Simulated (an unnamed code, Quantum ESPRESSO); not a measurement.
# CsSrF3 (Pm-3m): modes at Γ and the response to a field, part 2 of 3

Wanted: the vibrations of CsSrF3 (Pm-3m) at Γ, by two programs.

Quantum ESPRESSO 7.5; DFT PBEsol, scalar-relativistic, plane waves, PseudoDojo norm-conserving pseudopotentials.

So far. Step 2 (A first look): A gap of 6.3 eV opens on this mesh, so the crystal is taken as an insulator; the start stands at -1.5 GPa. Step 4 (Self-consistent run for the response): The cell stands at -0.21 GPa, close enough for stiff modes, while soft ones can move. The relaxed cell has a = 4.716 Å (conventional setting).

### Step 5. Zone-centre response

At q = 0 one unit cell holds all displacements; symmetry groups them into irreducible representations that are solved one by one. The response to a field gives ε∞ and the Born charges, which polar modes need.

Contents of ph.in:

```
phonons
&INPUTPH
  prefix = 'x'
  outdir = './tmp'
  fildyn = 'g.dyn'
  tr2_ph = 1.0d-18
  epsil  = .true.
/
0.000000000 0.000000000 0.000000000
```

Command:

```sh
> OMP_NUM_THREADS=1 mpirun -n 4 ph.x -nk 4 -in ph.in > ph.out
```

Log:

```text
[banners, grids, parts of the stress and lines that vanish by symmetry left out]
[banner, memory and clock lines left out]
Program PHONON v.7.5

     ./tmp/x.save/

     IMPORTANT: XC functional enforced from input :
     Exchange-correlation= PBESOL
                           (   1   4  10   8   0   0   0)
     Any further DFT definition will be discarded
     Please, verify this is what you really want

     G-vector sticks info

     Reading collected, re-writing distributed wavefunctions in ./tmp/

     Number and degeneracy of irreps per q-point
       N         xq(1)         xq(2)         xq(3)   N irreps
       1   0.000000000   0.000000000   0.000000000       5
        3   3   3   3   3

     Calculation of q =    0.0000000   0.0000000   0.0000000

     phonons

     bravais-lattice index     =            0
     lattice parameter (alat)  =       8.9112  a.u.
     unit-cell volume          =     707.6417 (a.u.)^3
     number of atoms/cell      =            5
     number of atomic types    =            3
     kinetic-energy cut-off    =      72.0000  Ry
     charge density cut-off    =     288.0000  Ry
     convergence threshold     =      1.0E-18
     beta                      =       0.7000
     number of iterations used =            4
     Exchange-correlation= PBESOL
                           (   1   4  10   8   0   0   0)

     celldm(1)=    8.91123  celldm(2)=    0.00000  celldm(3)=    0.00000
     celldm(4)=    0.00000  celldm(5)=    0.00000  celldm(6)=    0.00000

     crystal axes: (cart. coord. in units of alat)
               a(1) = (  1.0000  0.0000  0.0000 )
               a(2) = (  0.0000  1.0000  0.0000 )
               a(3) = (  0.0000  0.0000  1.0000 )

     reciprocal axes: (cart. coord. in units 2 pi/alat)
               b(1) = (  1.0000  0.0000  0.0000 )
               b(2) = (  0.0000  1.0000  0.0000 )
               b(3) = (  0.0000  0.0000  1.0000 )

     Atoms inside the unit cell:

     Cartesian axes

     site n.  atom      mass           positions (alat units)
        1  Cs    132.9055   tau(    1) = (    0.00000    0.00000    0.00000  )
        2  Sr     87.6200   tau(    2) = (    0.50000    0.50000    0.50000  )
        3  F      18.9984   tau(    3) = (    0.00000    0.50000    0.50000  )
        4  F      18.9984   tau(    4) = (    0.50000    0.00000    0.50000  )
        5  F      18.9984   tau(    5) = (    0.50000    0.50000    0.00000  )

     Computing dynamical matrix for
                    q = (   0.0000000   0.0000000   0.0000000 )

     49 Sym.Ops. (with q -> -q+G )

     G cutoff =  579.3064  (  58269 G-vectors)     FFT grid: ( 50, 50, 50)
     number of k points=    10
                       cart. coord. in units 2pi/alat
        k(    1) = (   0.0000000   0.0000000   0.0000000), wk =   0.0312500
        k(    2) = (   0.0000000   0.0000000   0.2500000), wk =   0.1875000
        k(    3) = (   0.0000000   0.0000000  -0.5000000), wk =   0.0937500
        [... further k-points left out ...]

     PseudoPot. # 1 for Cs read from file:
     ./pseudo/Cs.upf
     Pseudo is Norm-conserving + core correction, Zval =  9.0
     Using radial grid of 2384 points,  8 beta functions with:
                l(1) =   0
                l(2) =   0
                l(3) =   1
                l(4) =   1
                l(5) =   2
                l(6) =   2
                l(7) =   3
                l(8) =   3

     PseudoPot. # 2 for Sr read from file:
     ./pseudo/Sr.upf
     Pseudo is Norm-conserving + core correction, Zval = 10.0
     Using radial grid of 1834 points,  6 beta functions with:
                l(1) =   0
                l(2) =   0
                l(3) =   1
                l(4) =   1
                l(5) =   2
                l(6) =   2

     PseudoPot. # 3 for F  read from file:
     ./pseudo/F.upf
     Pseudo is Norm-conserving + core correction, Zval =  7.0
     Using radial grid of  832 points,  5 beta functions with:
                l(1) =   0
                l(2) =   0
                l(3) =   1
                l(4) =   1
                l(5) =   2

     Mode symmetry, O_h (m-3m)  point group:

     Electric field:
     Dielectric constant
     Born effective charges as d Force / d E

     Atomic displacements:
     There are    5 irreducible representations

     Representation     1      3 modes -  To be done

     Representation     2      3 modes -  To be done

     Representation     3      3 modes -  To be done

     Representation     4      3 modes -  To be done

     Representation     5      3 modes -  To be done

     Alpha used in Ewald sum =   2.7000

     Electric Fields Calculation

      thresh= 1.000E-02 alpha_mix =  0.700 |ddv_scf|^2 =  4.887E-08

      thresh= 2.211E-05 alpha_mix =  0.700 |ddv_scf|^2 =  5.890E-09

      thresh= 7.675E-06 alpha_mix =  0.700 |ddv_scf|^2 =  2.664E-10

      thresh= 1.632E-06 alpha_mix =  0.700 |ddv_scf|^2 =  1.209E-11

      thresh= 3.476E-07 alpha_mix =  0.700 |ddv_scf|^2 =  6.633E-13

      thresh= 8.144E-08 alpha_mix =  0.700 |ddv_scf|^2 =  7.272E-15

      thresh= 8.528E-09 alpha_mix =  0.700 |ddv_scf|^2 =  7.809E-17

      thresh= 8.837E-10 alpha_mix =  0.700 |ddv_scf|^2 =  5.389E-18

      thresh= 2.321E-10 alpha_mix =  0.700 |ddv_scf|^2 =  1.451E-19

     End of electric fields calculation

          Dielectric constant in cartesian axis

          (       2.298944212       0.000000000       0.000000000 )
          (       0.000000000       2.298944212       0.000000000 )
          (       0.000000000       0.000000000       2.298944212 )

          Effective charges (d Force / dE) in cartesian axis without acoustic sum rule applied (asr)

           atom    1  Cs    Mean Z*:        1.30439
      Ex  (        1.30439        0.00000        0.00000 )
      Ey  (        0.00000        1.30439        0.00000 )
      Ez  (        0.00000        0.00000        1.30439 )
           atom    2  Sr    Mean Z*:        2.46515
      Ex  (        2.46515        0.00000        0.00000 )
      Ey  (        0.00000        2.46515        0.00000 )
      Ez  (        0.00000        0.00000        2.46515 )
           atom    3  F     Mean Z*:       -1.25813
      Ex  (       -1.71435        0.00000        0.00000 )
      Ey  (        0.00000       -1.03002        0.00000 )
      Ez  (        0.00000        0.00000       -1.03002 )
           atom    4  F     Mean Z*:       -1.25813
      Ex  (       -1.03002        0.00000        0.00000 )
      Ey  (        0.00000       -1.71435        0.00000 )
      Ez  (        0.00000        0.00000       -1.03002 )
           atom    5  F     Mean Z*:       -1.25813
      Ex  (       -1.03002        0.00000        0.00000 )
      Ey  (        0.00000       -1.03002        0.00000 )
      Ez  (        0.00000        0.00000       -1.71435 )

          Effective charges Sum: Mean:       -0.00485
             -0.00485        0.00000        0.00000
              0.00000       -0.00485        0.00000
              0.00000        0.00000       -0.00485

          Effective charges (d Force / dE) in cartesian axis with asr applied:
           atom    1  Cs    Mean Z*:        1.30536
      E*x (        1.30536        0.00000        0.00000 )
      E*y (        0.00000        1.30536        0.00000 )
      E*z (        0.00000        0.00000        1.30536 )
           atom    2  Sr    Mean Z*:        2.46612
      E*x (        2.46612        0.00000        0.00000 )
      E*y (        0.00000        2.46612        0.00000 )
      E*z (        0.00000        0.00000        2.46612 )
           atom    3  F     Mean Z*:       -1.25716
      E*x (       -1.71338        0.00000        0.00000 )
      E*y (        0.00000       -1.02905        0.00000 )
      E*z (        0.00000        0.00000       -1.02905 )
           atom    4  F     Mean Z*:       -1.25716
      E*x (       -1.02905        0.00000        0.00000 )
      E*y (        0.00000       -1.71338        0.00000 )
      E*z (        0.00000        0.00000       -1.02905 )
           atom    5  F     Mean Z*:       -1.25716
      E*x (       -1.02905        0.00000        0.00000 )
      E*y (        0.00000       -1.02905        0.00000 )
      E*z (        0.00000        0.00000       -1.71338 )

     Representation #   1 modes #   1   2   3

     Self-consistent Calculation

      thresh= 1.000E-02 alpha_mix =  0.700 |ddv_scf|^2 =  3.551E-07

      thresh= 5.959E-05 alpha_mix =  0.700 |ddv_scf|^2 =  3.637E-08

      thresh= 1.907E-05 alpha_mix =  0.700 |ddv_scf|^2 =  9.294E-10

      thresh= 3.049E-06 alpha_mix =  0.700 |ddv_scf|^2 =  5.049E-12

      thresh= 2.247E-07 alpha_mix =  0.700 |ddv_scf|^2 =  2.044E-13

[...]
End of self-consistent calculation

     Convergence has been achieved

     Representation #   2 modes #   4   5   6

     Self-consistent Calculation

[...]
End of self-consistent calculation

     Convergence has been achieved

     Representation #   3 modes #   7   8   9

     Self-consistent Calculation

[...]
End of self-consistent calculation

     Convergence has been achieved

     Representation #   4 modes #  10  11  12

     Self-consistent Calculation

[...]
End of self-consistent calculation

     Convergence has been achieved

     Representation #   5 modes #  13  14  15

     Self-consistent Calculation

      thresh= 1.000E-02 alpha_mix =  0.700 |ddv_scf|^2 =  1.889E-07

      thresh= 4.346E-05 alpha_mix =  0.700 |ddv_scf|^2 =  4.071E-10

      thresh= 2.018E-06 alpha_mix =  0.700 |ddv_scf|^2 =  7.412E-12

      thresh= 2.722E-07 alpha_mix =  0.700 |ddv_scf|^2 =  2.028E-13

      thresh= 4.503E-08 alpha_mix =  0.700 |ddv_scf|^2 =  1.082E-15

      thresh= 3.290E-09 alpha_mix =  0.700 |ddv_scf|^2 =  1.480E-17

      thresh= 3.847E-10 alpha_mix =  0.700 |ddv_scf|^2 =  4.531E-19

     End of self-consistent calculation

     Convergence has been achieved

     Number of q in the star =    1
     List of q in the star:
          1   0.000000000   0.000000000   0.000000000

          Dielectric constant in cartesian axis

          (       2.298944212       0.000000000       0.000000000 )
          (       0.000000000       2.298944212       0.000000000 )
          (       0.000000000       0.000000000       2.298944212 )

          Effective charges (d Force / dE) in cartesian axis without acoustic sum rule applied (asr)

           atom    1  Cs    Mean Z*:        1.30439
      Ex  (        1.30439        0.00000        0.00000 )
      Ey  (        0.00000        1.30439        0.00000 )
      Ez  (        0.00000        0.00000        1.30439 )
           atom    2  Sr    Mean Z*:        2.46515
      Ex  (        2.46515        0.00000        0.00000 )
      Ey  (        0.00000        2.46515        0.00000 )
      Ez  (        0.00000        0.00000        2.46515 )
           atom    3  F     Mean Z*:       -1.25813
      Ex  (       -1.71435        0.00000        0.00000 )
      Ey  (        0.00000       -1.03002        0.00000 )
      Ez  (        0.00000        0.00000       -1.03002 )
           atom    4  F     Mean Z*:       -1.25813
      Ex  (       -1.03002        0.00000        0.00000 )
      Ey  (        0.00000       -1.71435        0.00000 )
      Ez  (        0.00000        0.00000       -1.03002 )
           atom    5  F     Mean Z*:       -1.25813
      Ex  (       -1.03002        0.00000        0.00000 )
      Ey  (        0.00000       -1.03002        0.00000 )
      Ez  (        0.00000        0.00000       -1.71435 )

          Effective charges Sum: Mean:       -0.00485
             -0.00485        0.00000        0.00000
              0.00000       -0.00485        0.00000
              0.00000        0.00000       -0.00485

          Effective charges (d Force / dE) in cartesian axis with asr applied:
           atom    1  Cs    Mean Z*:        1.30536
      E*x (        1.30536        0.00000        0.00000 )
      E*y (        0.00000        1.30536        0.00000 )
      E*z (        0.00000        0.00000        1.30536 )
           atom    2  Sr    Mean Z*:        2.46612
      E*x (        2.46612        0.00000        0.00000 )
      E*y (        0.00000        2.46612        0.00000 )
      E*z (        0.00000        0.00000        2.46612 )
           atom    3  F     Mean Z*:       -1.25716
      E*x (       -1.71338        0.00000        0.00000 )
      E*y (        0.00000       -1.02905        0.00000 )
      E*z (        0.00000        0.00000       -1.02905 )
           atom    4  F     Mean Z*:       -1.25716
      E*x (       -1.02905        0.00000        0.00000 )
      E*y (        0.00000       -1.71338        0.00000 )
      E*z (        0.00000        0.00000       -1.02905 )
           atom    5  F     Mean Z*:       -1.25716
      E*x (       -1.02905        0.00000        0.00000 )
      E*y (        0.00000       -1.02905        0.00000 )
      E*z (        0.00000        0.00000       -1.71338 )

     Diagonalizing the dynamical matrix

     q = (    0.000000000   0.000000000   0.000000000 )

 **************************************************************************
     freq (    1) =      -0.720943 [THz] =     -24.048069 [cm-1]
     freq (    2) =      -0.720943 [THz] =     -24.048069 [cm-1]
     freq (    3) =      -0.720943 [THz] =     -24.048069 [cm-1]
     freq (    4) =       0.480039 [THz] =      16.012362 [cm-1]
     freq (    5) =       0.480039 [THz] =      16.012362 [cm-1]
     freq (    6) =       0.480039 [THz] =      16.012362 [cm-1]
     freq (    7) =       0.999634 [THz] =      33.344206 [cm-1]
     freq (    8) =       0.999634 [THz] =      33.344206 [cm-1]
     freq (    9) =       0.999634 [THz] =      33.344206 [cm-1]
     freq (   10) =       3.423744 [THz] =     114.203804 [cm-1]
     freq (   11) =       3.423744 [THz] =     114.203804 [cm-1]
     freq (   12) =       3.423744 [THz] =     114.203804 [cm-1]
     freq (   13) =      10.630979 [THz] =     354.611305 [cm-1]
     freq (   14) =      10.630979 [THz] =     354.611305 [cm-1]
     freq (   15) =      10.630979 [THz] =     354.611305 [cm-1]
 **************************************************************************

     Mode symmetry, O_h (m-3m)  point group:

     freq (   1-   3) =        -24.0  [cm-1]   --> T_1u G_15  G_4- I
     freq (   4-   6) =         16.0  [cm-1]   --> T_1u G_15  G_4- I
     freq (   7-   9) =         33.3  [cm-1]   --> T_2u G_25  G_5-
     freq (  10-  12) =        114.2  [cm-1]   --> T_1u G_15  G_4- I
     freq (  13-  15) =        354.6  [cm-1]   --> T_1u G_15  G_4- I
```

This step gave:

```
miss of the charge sum rule                                       : 0.004850 e
largest acoustic frequency at the zone centre before the sum rule : -24.05 cm⁻¹
highest optical zone-centre mode (no LO-TO term)                  : 354.6 cm⁻¹
lowest optical zone-centre mode                                   : 16.01 cm⁻¹
mean high-frequency dielectric constant                           : 2.299
largest Born charge in size (third of the trace)                  : 2.465 e
```

Born charge (rows field, columns displacement), before the sum rule (e), principal values of the symmetric part by kind of site:

| atom | atoms with these values | low | middle | high | mean |
| --- | --- | --- | --- | --- | --- |
| Cs1 | 1 | 1.30 | 1.30 | 1.30 | 1.30 |
| Sr2 | 1 | 2.47 | 2.47 | 2.47 | 2.47 |
| F3 | 3 | -1.71 | -1.03 | -1.03 | -1.26 |

In full for Sr2:

```
2.47 0.00 0.00
0.00 2.47 0.00
0.00 0.00 2.47
```

High-frequency dielectric tensor:

```
2.30 0.00 0.00
0.00 2.30 0.00
0.00 0.00 2.30
```

The acoustic modes at Γ come out as far as 24.1 cm⁻¹ from zero, where they should vanish, a sizeable error of basis and grid or of the response kernel of this functional; the Born charges miss their sum rule by 0.0048 e, which is good.

### Step 6. Zone-centre analysis

A rigid shift of the crystal must cost nothing, but grids and finite bases break this; the acoustic sum rule is imposed before the matrix is diagonalised again. With Born charges the intensities follow, and the static dielectric tensor.

Contents of dynmat.in:

```
&INPUT
  fildyn = 'g.dyn'
  asr    = 'simple'
  fileig = 'dynmat.eig'
  lperm  = .true.
/
```

Command:

```sh
> dynmat.x -in dynmat.in > dynmat.out
```

Log:

```text
[banner, memory and clock lines left out]
Program DYNMAT v.7.5

     Reading Dynamical Matrix from file g.dyn
     ...Force constants read
     ...epsilon and Z* read
     A direction for q was not specified:TO-LO splitting will be absent

     Polarizability (A^3 units)
     multiply by 0.697846 for Clausius-Mossotti correction
        10.839205    0.000000    0.000000
         0.000000   10.839205    0.000000
         0.000000    0.000000   10.839205

     IR activities are in (D/A)^2/amu units

# mode   [cm-1]    [THz]      IR
    1     -0.00   -0.0000    0.0000
    2     -0.00   -0.0000    0.0000
    3      0.00    0.0000    0.0000
    4     24.60    0.7374    1.7948
    5     24.60    0.7374    1.7948
    6     24.60    0.7374    1.7948
    7     49.55    1.4856    0.0000
    8     49.55    1.4856    0.0000
    9     49.55    1.4856    0.0000
   10    116.97    3.5066    1.7834
   11    116.97    3.5066    1.7834
   12    116.97    3.5066    1.7834
   13    356.16   10.6775    4.4558
   14    356.16   10.6775    4.4558
   15    356.16   10.6775    4.4558

Electronic dielectric permittivity tensor (relative, adimensional)
         2.298944    0.000000    0.000000
         0.000000    2.298944    0.000000
         0.000000    0.000000    2.298944

 ... with zone-center polar mode contributions
        66.007235   -0.000000   -0.000000
        -0.000000   66.007235   -0.000000
        -0.000000   -0.000000   66.007235

[end of the log left out, with the tail of the file of modes that dynmat.x writes under the same name]
```

Numbers from this step:

```yaml
highest_optical_zone_centre_mode_no_lo_to_term: 356.2 cm⁻¹
lowest_optical_zone_centre_mode: 24.6 cm⁻¹
mean_static_dielectric_constant: 66.01
```

Unit eigenvectors of the mass-weighted matrix after the sum rule; no LO-TO term. The modes at Γ (shares of kinetic energy by element, %):

| mode | frequency (cm⁻¹) | symmetry | Cs % | Sr % | F % |
| --- | --- | --- | --- | --- | --- |
| 1 | 0.0 | acoustic | 48 | 32 | 21 |
| 2 | 0.0 | acoustic | 48 | 32 | 21 |
| 3 | 0.0 | acoustic | 48 | 32 | 21 |
| 4 | 24.6 | T1u | 45 | 10 | 46 |
| 5 | 24.6 | T1u | 45 | 10 | 46 |
| 6 | 24.6 | T1u | 45 | 10 | 46 |
| 7 | 49.6 | T2u | 0 | 0 | 100 |
| 8 | 49.6 | T2u | 0 | 0 | 100 |
| 9 | 49.6 | T2u | 0 | 0 | 100 |
| 10 | 117.0 | T1u | 7 | 44 | 48 |
| 11 | 117.0 | T1u | 7 | 44 | 48 |
| 12 | 117.0 | T1u | 7 | 44 | 48 |
| 13 | 356.2 | T1u | 0 | 14 | 86 |
| 14 | 356.2 | T1u | 0 | 14 | 86 |
| 15 | 356.2 | T1u | 0 | 14 | 86 |

Displacements in mode 6 (24.6 cm⁻¹), the largest set to 1:
```
Cs1  0.04  0.12  0.55
Sr2 -0.02 -0.07 -0.32
F3  -0.03 -0.22 -1.00
F4  -0.07 -0.08 -1.00
F5  -0.07 -0.22 -0.38
```

Displacements in mode 15 (356.2 cm⁻¹), the largest set to 1:
```
Cs1  0.00  0.00  0.00
Sr2  0.00  0.00 -0.19
F3   0.00  0.00 -0.05
F4   0.00  0.00 -0.05
F5   0.00  0.00  1.00
```

Degenerate modes summed, no LO-TO term. Lines of the infrared spectrum (strongest = 100):

| position (cm⁻¹) | lines merged | label | IR intensity, relative |
| --- | --- | --- | --- |
| 25 | 3 | T1u | 40 |
| 50 | 3 | T2u | 0.0 |
| 117 | 3 | T1u | 40 |
| 356 | 3 | T1u | 100 |

Static dielectric tensor (ions relaxed, fixed cell):

```
66.01  0.00  0.00
 0.00 66.01  0.00
 0.00  0.00 66.01
```

The rule also moves an optical mode by 48.7 cm⁻¹.

(Continued in part 3 of 3.)

[Host names and launcher messages were left out of these logs when they were recorded.]

[Logs are printed without paths, hosts, clocks, repeated set-up lines and the standing remarks that a program may print on its own settings, such as how far it seeks lower states.]

[Hosts, paths, dates, database ids (printed as entryN), source tags and the programs' standing remarks are cut or masked in the printed files.]
